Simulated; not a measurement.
# Levels of theory for the phonons of RbLiPdC2 (built on the sites of a database entry of Rb2PdC2), part 2 of 4

Wanted: the same phonon run on RbLiPdC2 (built on the sites of a database entry of Rb2PdC2) at several levels of theory.

DFT PBEsol, scalar-relativistic, plane waves, PAW (the session's first sound run).

So far. Step 4 (Tight relaxation): The largest force component left is 0.95 meV/Å and the pressure is 0.000 GPa, within the tolerances set. The cell now holds 21.64 Å³/atom.

The structure was built from a prototype and need not be the compound's stable phase.

**5. Phonons at this level, cutoff 420 eV, task phonons by linear response**

Phonons at the base level, against which the other rungs are read.

input.yaml

```yaml
crystal:
  lattice:
    - [4.9020718397, -2.9553e-06, 0.0]
    - [-2.4510333605, 4.245320222, 0.0]
    - [0.0, 0.0, 5.1991044126]
  atoms:
    - { symbol: Rb, position: [0.3333333333, 0.6666666667, 0.3222507774] }
    - { symbol: Li, position: [0.6666666667, 0.3333333333, 0.7998857971] }
    - { symbol: Pd, position: [0.0, 0.0, -0.042929062] }
    - { symbol: C, position: [0.0, 0.0, 0.3384919836] }
    - { symbol: C, position: [0.0, 0.0, 0.5823005041] }
kpoints:
  mp_grid: { grid: [6, 6, 6] }
hamiltonian:
  xc: pbesol
scf:
  occupations: { method: fixed }
output:
  eigenvalues: true
phonons:
  method: dfpt
  dielectric: true
  rigid_motions: translations
```

Command:

```sh
$ dft run input.yaml --threads 8 --pin off --max-ram 14336MiB --backend cpu --events-out ev --progress --plain --runs-dir out
```

Numbers of over 12 decimals in the logs are rounded to 6 here.

The program printed:

```text
[...]
Crystal: 5 atoms, lattice volume = 108.198 Å³
Basis set: ecut = 420 eV, 2123 PW (Γ), exchange–correlation on 72×72×72 points (8 copies of the dense FFT grid, shifted against one another)
Bands: 24, of which v1, the nominal top of the filled ones, is band 19 counted from 1 (18 counted from 0)
Symmetry: 6 space group operations
k-points: 68 of 216 (irreducible under 2 space group operations, time reversal used)
[...]
SCF iter   1: F=—  HF=-10819.059439 eV  |F-HF|=—  |Δ(HF+E_count)|=         —  Δρ=5.18e-3  dr2=3.74e-2  ethr=1.77e-3  ⟨swp⟩=4.9  Hψ=6561  notcnv=0  defer=201
[...]
SCF iter  11: F=-10819.052235 eV  HF=-10819.052235 eV  |F-HF|=1.82e-11  |Δ(HF+E_count)|=  5.46e-10  Δρ=1.53e-7  dr2=5.41e-11  ethr=1.00e-12  ⟨swp⟩=13.5  Hψ=11274  notcnv=0
SCF 1 converged in 11 iterations: F = -10819.052235 eV  dr2 = 5.41e-11
[...]
DFPT response loops at Γ: preconditioner auto → Resta (q_TF=auto, 2.292 Å⁻¹)  ε∞=7.8 (no band partly filled); β = 1.00, the filter's whole step (`scf.mixing.beta` (0.50) is not read by the response loops at its default; to damp them type it under 1.00, their step now; it binds the ground state too); Broyden in place of MSR1
── the response to a field inside a basis, on 14×14×12 k-points: an SCF that follows is theirs, and a resumed run solves both again ──
Bands: 20, of which v1, the nominal top of the filled ones, is band 19 counted from 1 (18 counted from 0)
k-points: 630 of 2352 (irreducible under 2 space group operations, time reversal used)
[...]
Eigensolver: Dense (630 Hₖ)
SCF iter   1: F=—  HF=-10819.048308 eV  |F-HF|=—  |Δ(HF+E_count)|=         —  Δρ=2.01e-4  dr2=2.47e-5  ethr=1.00e-1
[...]
SCF iter   5: F=-10819.048308 eV  HF=-10819.048308 eV  |F-HF|=3.27e-9  |Δ(HF+E_count)|=   1.87e-8  Δρ=2.87e-6  dr2=1.34e-8  ethr=4.34e-10
SCF 1 converged in 5 iterations: F = -10819.048308 eV  dr2 = 1.34e-8
[...]
WARN: field response: inside a basis, on 14×14×12 points, no mesh in reach settles it: take ε∞, Z* and everything formed from them with what they may err, as stated (eps_inf_uncertainty, zstar_uncertainty_e), and compare with field_mesh: kpoints on a denser kpoints.mp_grid
WARN: field response: ε∞ stands inside a basis, on 14×14×12 points; the force constants stand on the 6×6×6 k-mesh, whose period is 10.10 times the interband length at k = (0.0000, -0.5000, -0.5000), direct gap 0.976 eV, under 14: take them and everything formed from them as unconverged, and compare with a denser kpoints.mp_grid
SCF converged after 11 iterations
Free energy (F): -10819.052235 eV
[...]
Internal energy: -10819.052235 eV  (E = F + TS)
E sigma→0 (E₀):  -10819.052235 eV
Fermi energy:    4.572972 eV
[...]
--- Band table (eV; the first three rows and the last of 68) ---
  k-point 0: bands = [... 15 lower, 2.4242, 2.6257, 3.1485, 3.1485, 8.7939, 9.7469, 10.0855, 10.0855, ... 1 higher]
  k-point 1: bands = [... 15 lower, 3.0361, 3.0361, 3.2460, 3.2460, 8.5069, 9.2277, 9.2277, 9.6200, ... 1 higher]
  k-point 2: bands = [... 15 lower, 3.0944, 3.0944, 4.0495, 4.0495, 8.0740, 8.0740, 8.0747, 9.2744, ... 1 higher]
  k-point 67: bands = [... 15 lower, 3.0555, 3.2099, 3.3287, 3.7923, 6.6845, 7.6991, 8.7292, 9.7640, ... 1 higher]
--- Phonons (Γ-DFPT): 10 representative perturbations + reference, on 68 of 216 k-points (Σ response iterations 32) ---
  k mesh reduced under 2 symmetry operations, with k and −k counted as one. Each operation leaves every solved perturbation unchanged. A smaller set is not considered because the run solves the response to a homogeneous field
  ASR residual: 1.455e-4 → 0.000e0 eV/Å²; symmetrization residual: 1.151e-4 eV/Å²
  ASR residual per site (eV/Å²): 6.36e-5 1.49e-5 1.45e-4 9.73e-5 5.71e-5
  Γ frequencies (cm⁻¹): 0.00 0.00 0.00 40.93 94.24 94.24 121.18 121.18 169.17 306.40 306.40 400.54 400.54 561.09 1837.37
  ε∞ (high-frequency dielectric tensor):
        4.296131    -0.000000     0.000000
        0.000000     4.296131     0.000000
        0.000000     0.000000    11.976880
  ε⁰ (static dielectric tensor: ions relaxed, cell fixed):
       21.798927    -0.000000    -0.000000
       -0.000000    21.798927    -0.000000
       -0.000000    -0.000000    32.023354
  ε⁰ − ε∞ (ionic part):
       17.502797    -0.000000    -0.000000
       -0.000000    17.502797    -0.000000
       -0.000000    -0.000000    20.046475
  softest optical mode at Γ: 40.93 cm⁻¹; the repairs (sum rule, projections) moved no ω² at Γ by more than (8.36 cm⁻¹)²
  Born effective charges Z* (e; rows j = field, columns β = displacement):
    site 0:
         1.17088   -0.00000   -0.00000
         0.00000    1.17088    0.00000
         0.00000    0.00000    0.98140
    site 1:
         1.36901   -0.00000   -0.00000
        -0.00000    1.36901    0.00000
        -0.00000    0.00000    1.03263
    site 2:
        -1.14916    0.00000    0.00000
         0.00000   -1.14916   -0.00000
         0.00000   -0.00000   -2.56510
    site 3:
        -0.67988   -0.00000    0.00000
         0.00000   -0.67988    0.00000
        -0.00000    0.00000    1.17330
    site 4:
        -0.71085   -0.00000   -0.00000
         0.00000   -0.71085   -0.00000
        -0.00000   -0.00000   -0.62223
  Z* charge neutrality: 5.246e-3 e pre-enforcement
  solved inside a basis spanned on kpoints, on 14×14×12 k-points, which do not settle them: ε∞ is read to err by 6.8e-1, Z* by 1.7e-1 e (field_mesh: kpoints solves on kpoints); Z* is corrected for what the basis lacks
  optical modes at Γ without the LO–TO term, one row a degenerate level:
      ω (cm⁻¹)  modes    IR ((D/Å)²/amu)
         40.93      1             1.5223
         94.24      2            15.5832
        121.18      2             0.0797
        169.17      1             2.9676
        306.40      2             0.9561
        400.54      2             0.8715
        561.09      1             1.0944
       1837.37      1             3.0347
  optical modes at Γ + LO–TO along q̂ = [1.0000, 0.0000, 0.0000]:
      ω (cm⁻¹)  modes    IR ((D/Å)²/amu)
         40.93      1             1.5223
         94.24      1             7.7916
        121.04      1             0.0015
        121.18      1             0.0398
        169.17      1             2.9676
        206.92      1             6.7560
        306.40      1             0.4781
        312.07      1             1.1877
[...]
optical modes at Γ + LO–TO along q̂ = [0.0000, 1.0000, 0.0000]:
      ω (cm⁻¹)  modes    IR ((D/Å)²/amu)
[...]
400.54      1             0.4358
        403.92      1             0.8000
        561.09      1             1.0944
       1837.37      1             3.0347
  optical modes at Γ + LO–TO along q̂ = [0.0000, 0.0000, 1.0000]:
      ω (cm⁻¹)  modes    IR ((D/Å)²/amu)
         61.29      1             1.0365
         94.24      2            15.5832
        121.18      2             0.0797
        184.04      1             3.3840
        306.40      2             0.9561
        400.54      2             0.8715
        562.73      1             1.1470
       1838.74      1             3.0517
```

The job ended after 78 s (8 threads of Arm Neoverse V2, shared host; peak memory 3.4 GiB; 9.7 min of CPU time).

The column dr2 measures how far the density is from self-consistency, as an energy; F and HF (Harris–Foulkes) agree once it is small.

This step gave:

```
sum-rule residual before enforcement                    : 1.45e-4 eV/Å²
miss of the charge sum rule                             : 0.005246 e
estimated error of the dielectric tensor                : 0.6836
estimated error of the Born charges                     : 0.1694 e
point group                                             : 3m
highest optical mode at the zone centre (no LO-TO term) : 1837 cm⁻¹
lowest optical zone-centre mode                         : 40.93 cm⁻¹
mean high-frequency dielectric constant                 : 6.856
largest Born charge (third of the trace)                : -1.621 e
mean static dielectric constant                         : 25.21
top of the zone-centre spectrum with the field          : 1839 cm⁻¹
```

Without the LO-TO term. Patterns of degenerate modes are one choice out of their space. The modes at Γ (shares of kinetic energy by element, %):

```tsv
mode	frequency (cm⁻¹)	symmetry	Rb %	Li %	Pd %	C %
1	0.0	acoustic	38	3	48	11
2	0.0	acoustic	38	3	48	11
3	0.0	acoustic	38	3	48	11
4	40.9	A1	56	3	33	8
5	94.2	E	1	90	6	4
6	94.2	E	1	90	6	4
7	121.2	E	57	6	37	0
8	121.2	E	57	6	37	0
9	169.2	A1	6	94	0	0
10	306.4	E	2	2	8	89
11	306.4	E	2	2	8	89
12	400.5	E	2	0	1	97
13	400.5	E	2	0	1	97
14	561.1	A1	0	0	19	81
15	1837.4	A1	0	0	0	100
```

Displacements in mode 4 (40.9 cm⁻¹), the largest set to 1:
```
Rb1  0.00  0.00  1.00
Li2  0.00  0.00  0.80
Pd3  0.00  0.00 -0.69
C4   0.00  0.00 -0.73
C5   0.00  0.00 -0.72
```

Displacements in mode 10 (306.4 cm⁻¹), the largest set to 1:
```
Rb1  0.00 -0.05  0.00
Li2 -0.01  0.18  0.00
Pd3  0.00 -0.10  0.00
C4  -0.01  0.19  0.00
C5  -0.03  1.00  0.00
```

Optical modes at the zone centre, without and with the macroscopic field of the longitudinal modes; each column is sorted by frequency, so a row need not hold one and the same mode. Modes with and without the field, by row:

```tsv
rank among optical modes	no field (cm⁻¹)	q along (1, 0, 0) (cm⁻¹)	q along (0, 0, 1) (cm⁻¹)
1	40.9	40.9	61.3
2	94.2	94.2	94.2
3	94.2	121	94.2
4	121.2	121.2	121.2
5	121.2	169.2	121.2
6	169.2	206.9	184
7	306.4	306.4	306.4
8	306.4	312.1	306.4
9	400.5	400.5	400.5
10	400.5	403.9	400.5
11	561.1	561.1	562.7
12	1837	1837	1839
```

High-frequency dielectric tensor, which the program warns is not settled by the k meshes in reach. Tensor:

```tsv
	x	y	z
x	4.296	0	0
y	0	4.296	0
z	0	0	11.98
```

Born charge (rows field, columns displacement) (e), principal values of the symmetric part by kind of site:

```tsv
atom	atoms with these values	low	middle	high	mean
Rb1	1	0.98	1.17	1.17	1.11
Li2	1	1.03	1.37	1.37	1.26
Pd3	1	-2.57	-1.15	-1.15	-1.62
C4	1	-0.68	-0.68	1.17	-0.06
C5	1	-0.71	-0.71	-0.62	-0.68
```

In full for Rb1:

```
1.17 0.00 0.00
0.00 1.17 0.00
0.00 0.00 0.98
```

Transverse modes. Infrared lines, with heights relative to the strongest:

```tsv
position (cm⁻¹)	label	relative intensity
41	A1	10
94	E	100
121	E	0.5
169	A1	19
306	E	6.1
400	E	5.6
561	A1	7.0
1837	A1	19
```

Acoustic zeros apart, the lowest mode solved is real, 40.9 cm⁻¹.

The log warns of the k mesh: “the force constants stand on the 6×6×6 k-mesh, whose period is 10.10 times the interband length at k = (0.0000, -0.5000, -0.5000), direct gap 0.976 eV, under 14: take them and everything formed from them as unconverged”.

**6. Relaxation at the next level, cutoff 420 eV, level LDA, PAW**

LDA is the simplest rung. It overbinds, so a smaller cell is to be expected. The cell is relaxed at this level first, starting from the base cell; the level goes from PBEsol, PAW to LDA, PAW.

This step: DFT LDA, scalar-relativistic, plane waves, PAW.

Edit input.yaml of step 5 so:

```diff
@@ -14,3 +14,3 @@
 hamiltonian:
-  xc: pbesol
+  xc: lda
 scf:
@@ -18,6 +18,9 @@
 output:
+  forces: true
+  stress: true
   eigenvalues: true
-phonons:
-  method: dfpt
-  dielectric: true
-  rigid_motions: translations
+relax:
+  adjacent_minimum: "off"
+  f_tol: 0.001
+  max_steps: 60
+  cell: { stress_tol: 0.01 }
```

The program printed:

```text
[...]
Crystal: 5 atoms, lattice volume = 108.198 Å³
Basis set: ecut = 420 eV, 2123 PW (Γ)
Bands: 24, of which v1, the nominal top of the filled ones, is band 19 counted from 1 (18 counted from 0)
Symmetry: 6 space group operations
[...]
k-points: 34 of 216 (time reversal used)
[...]
- [-2.402091, 4.160550, -4.235771360155386e-18]
    - [0, -5.187413845847106e-18, 5.162747]
  atoms:
    - { symbol: Rb, position: [0.333333, 0.666667, 0.312010] }
    - { symbol: Li, position: [0.666667, 0.333333, 0.792728] }
    - { symbol: Pd, position: [1.2531271811300404e-19, 2.506251745246607e-19, -0.037399] }
    - { symbol: C, position: [1.322512926356477e-19, 2.6450230907952535e-19, 0.344328] }
    - { symbol: C, position: [1.3671996446413453e-19, 2.7343964340418543e-19, 0.588334] }
[key lines of the parts left out:]
SCF converged after 5 iterations
Free energy (F): -10701.971381 eV
Fermi energy:    4.721374 eV
P = ⅓ Tr σ = -0.0001 GPa (-0.001 kbar)
```

The job ended after 17 s (8 threads; peak memory 0.51 GiB; 2 min of CPU time).

Relaxation path:

```tsv
step	energy less that of the first step (eV)	largest force component (eV/Å)	pressure (GPa)	volume (Å³)
1	0.0000	0.2709	-1.91	108.20
2	-0.0265	0.1150	-0.05	103.28
3	-0.0276	0.0555	0.02	103.45
4	-0.0279	0.0221	-0.01	103.61
5	-0.0281	0.0086	0.01	103.57
6	-0.0284	0.0232	0.02	103.42
7	-0.0286	0.0134	0.01	103.35
8	-0.0286	0.0005	0.00	103.34
9*	-0.0252	0.0025	-0.04	103.34
10	-0.0254	0.0014	0.02	103.14
11	-0.0254	0.0024	0.00	103.19
12	-0.0254	0.0166	-0.01	103.19
13	-0.0254	0.0001	0.00	103.19
14*	-0.0253	0.0002	0.00	103.19
```

Relaxation steps marked * repeat the geometry before them on a plane-wave basis chosen anew for their cell, so energy and pressure can jump there. Relaxation step 12 was tried and not accepted.

Forces are held to the 6 operations that the run works with; a distortion that breaks them can't arise in this run.

```tsv
conventional cell, symmetrised	before	after	change
a (Å)	4.902	4.804	-2.0 %
b (Å)	4.902	4.804	-2.0 %
c (Å)	5.199	5.163	-0.7 %
volume (Å³/atom)	21.64	20.64	-4.6 %
```

The atoms that moved most (Å, as changes of fractional coordinates times the final cell):

```tsv
atom	dx	dy	dz	length
Rb1	0.000	0.000	-0.053	0.053
Li2	0.000	0.000	-0.037	0.037
C5	0.000	0.000	0.031	0.031
C4	0.000	0.000	0.030	0.030
Pd3	0.000	0.000	0.029	0.029
```

Final coordinates:

```xyz
5
Lattice="4.8042 0.0000 0.0000 -2.4021 4.1606 0.0000 0.0000 0.0000 5.1627" Properties=species:S:1:pos:R:3 pbc="T T T"
Rb    0.0000    2.7737    1.6108
Li    2.4021    1.3868    4.0927
Pd    0.0000    0.0000   -0.1931
C     0.0000    0.0000    1.7777
C     0.0000    0.0000    3.0374
```

Numbers from this step:

```
pressure           : -1.09e-4 GPa
gap on the k-mesh  : 1.030 eV
volume per atom    : 20.64 Å³
direct gap on mesh : 1.031 eV
```

The volume is 20.64 Å³/atom, -4.6 % against the base level.

**7. Phonons at this level, cutoff 420 eV, task phonons by linear response (run 2)**

Phonons at this level's own cell.

input.yaml

```yaml
crystal:
  lattice:
    - [4.8041879413, -2.8963e-06, 0.0]
    - [-2.4020914624, 4.1605502498, 0.0]
    - [0.0, 0.0, 5.1627472063]
  atoms:
    - { symbol: Rb, position: [0.3333333333, 0.6666666667, 0.3120097441] }
    - { symbol: Li, position: [0.6666666667, 0.3333333333, 0.7927275432] }
    - { symbol: Pd, position: [0.0, 0.0, -0.0373991594] }
    - { symbol: C, position: [0.0, 0.0, 0.3443280773] }
    - { symbol: C, position: [0.0, 0.0, 0.588333795] }
kpoints:
  mp_grid: { grid: [6, 6, 6] }
hamiltonian:
  xc: lda
scf:
  occupations: { method: fixed }
output:
  eigenvalues: true
phonons:
  method: dfpt
  dielectric: true
  rigid_motions: translations
```

The program printed:

```text
[...]
Crystal: 5 atoms, lattice volume = 103.193 Å³
Basis set: ecut = 420 eV, 1973 PW (Γ), exchange–correlation on 72×72×72 points (8 copies of the dense FFT grid, shifted against one another)
Bands: 24, of which v1, the nominal top of the filled ones, is band 19 counted from 1 (18 counted from 0)
Symmetry: 6 space group operations
k-points: 68 of 216 (irreducible under 2 space group operations, time reversal used)
[...]
ω (cm⁻¹)  modes    IR ((D/Å)²/amu)
[...]
optical modes at Γ + LO–TO along q̂ = [0.0000, 1.0000, 0.0000]:
      ω (cm⁻¹)  modes    IR ((D/Å)²/amu)
[...]
optical modes at Γ + LO–TO along q̂ = [0.0000, 0.0000, 1.0000]:
      ω (cm⁻¹)  modes    IR ((D/Å)²/amu)
[...]
308.83      2             0.9221
        414.82      2             0.9710
        579.82      1             1.3546
       1869.79      1             2.9593
[key lines of the parts left out:]
SCF converged after 11 iterations
Free energy (F): -10701.971382 eV
Fermi energy:    4.721372 eV
```

Wall time 75 s (8 threads); peak memory 3.3 GiB.

Without the LO-TO term. Patterns of degenerate modes are one choice out of their space. Modes at Γ, with each element's share of the kinetic energy:

```tsv
mode	frequency (cm⁻¹)	symmetry	Rb %	Li %	Pd %	C %
1	0.0	acoustic	38	3	48	11
2	0.0	acoustic	38	3	48	11
3	0.0	acoustic	38	3	48	11
4	44.2	A1	56	3	33	8
5	96.4	E	0	92	4	4
6	96.4	E	0	92	4	4
7	126.2	E	57	3	39	1
8	126.2	E	57	3	39	1
9	177.2	A1	6	94	0	0
10	308.8	E	2	2	8	89
11	308.8	E	2	2	8	89
12	414.8	E	3	0	1	96
13	414.8	E	3	0	1	96
14	577.8	A1	0	0	19	81
15	1868.4	A1	0	0	0	100
```

The highest optical mode at the zone centre (no LO-TO term) is 1868.4 cm⁻¹, +31.1 cm⁻¹ against the base run, at a volume -4.6 % from the base. Acoustic zeros apart, the lowest mode solved is real, 44.2 cm⁻¹.

The log warns of the k mesh: “the force constants stand on the 6×6×6 k-mesh, whose period is 10.09 times the interband length at k = (0.0000, -0.5000, -0.5000), direct gap 1.031 eV, under 14: take them and everything formed from them as unconverged”.

[end of part 2 of 4]

[Logs are printed without paths, hosts, clocks, repeated set-up lines and the standing remarks that a program may print on its own settings, such as how far it seeks lower states.]

[Hosts, paths, dates, database ids (printed as entryN), source tags and the programs' standing remarks are cut or masked in the printed files.]
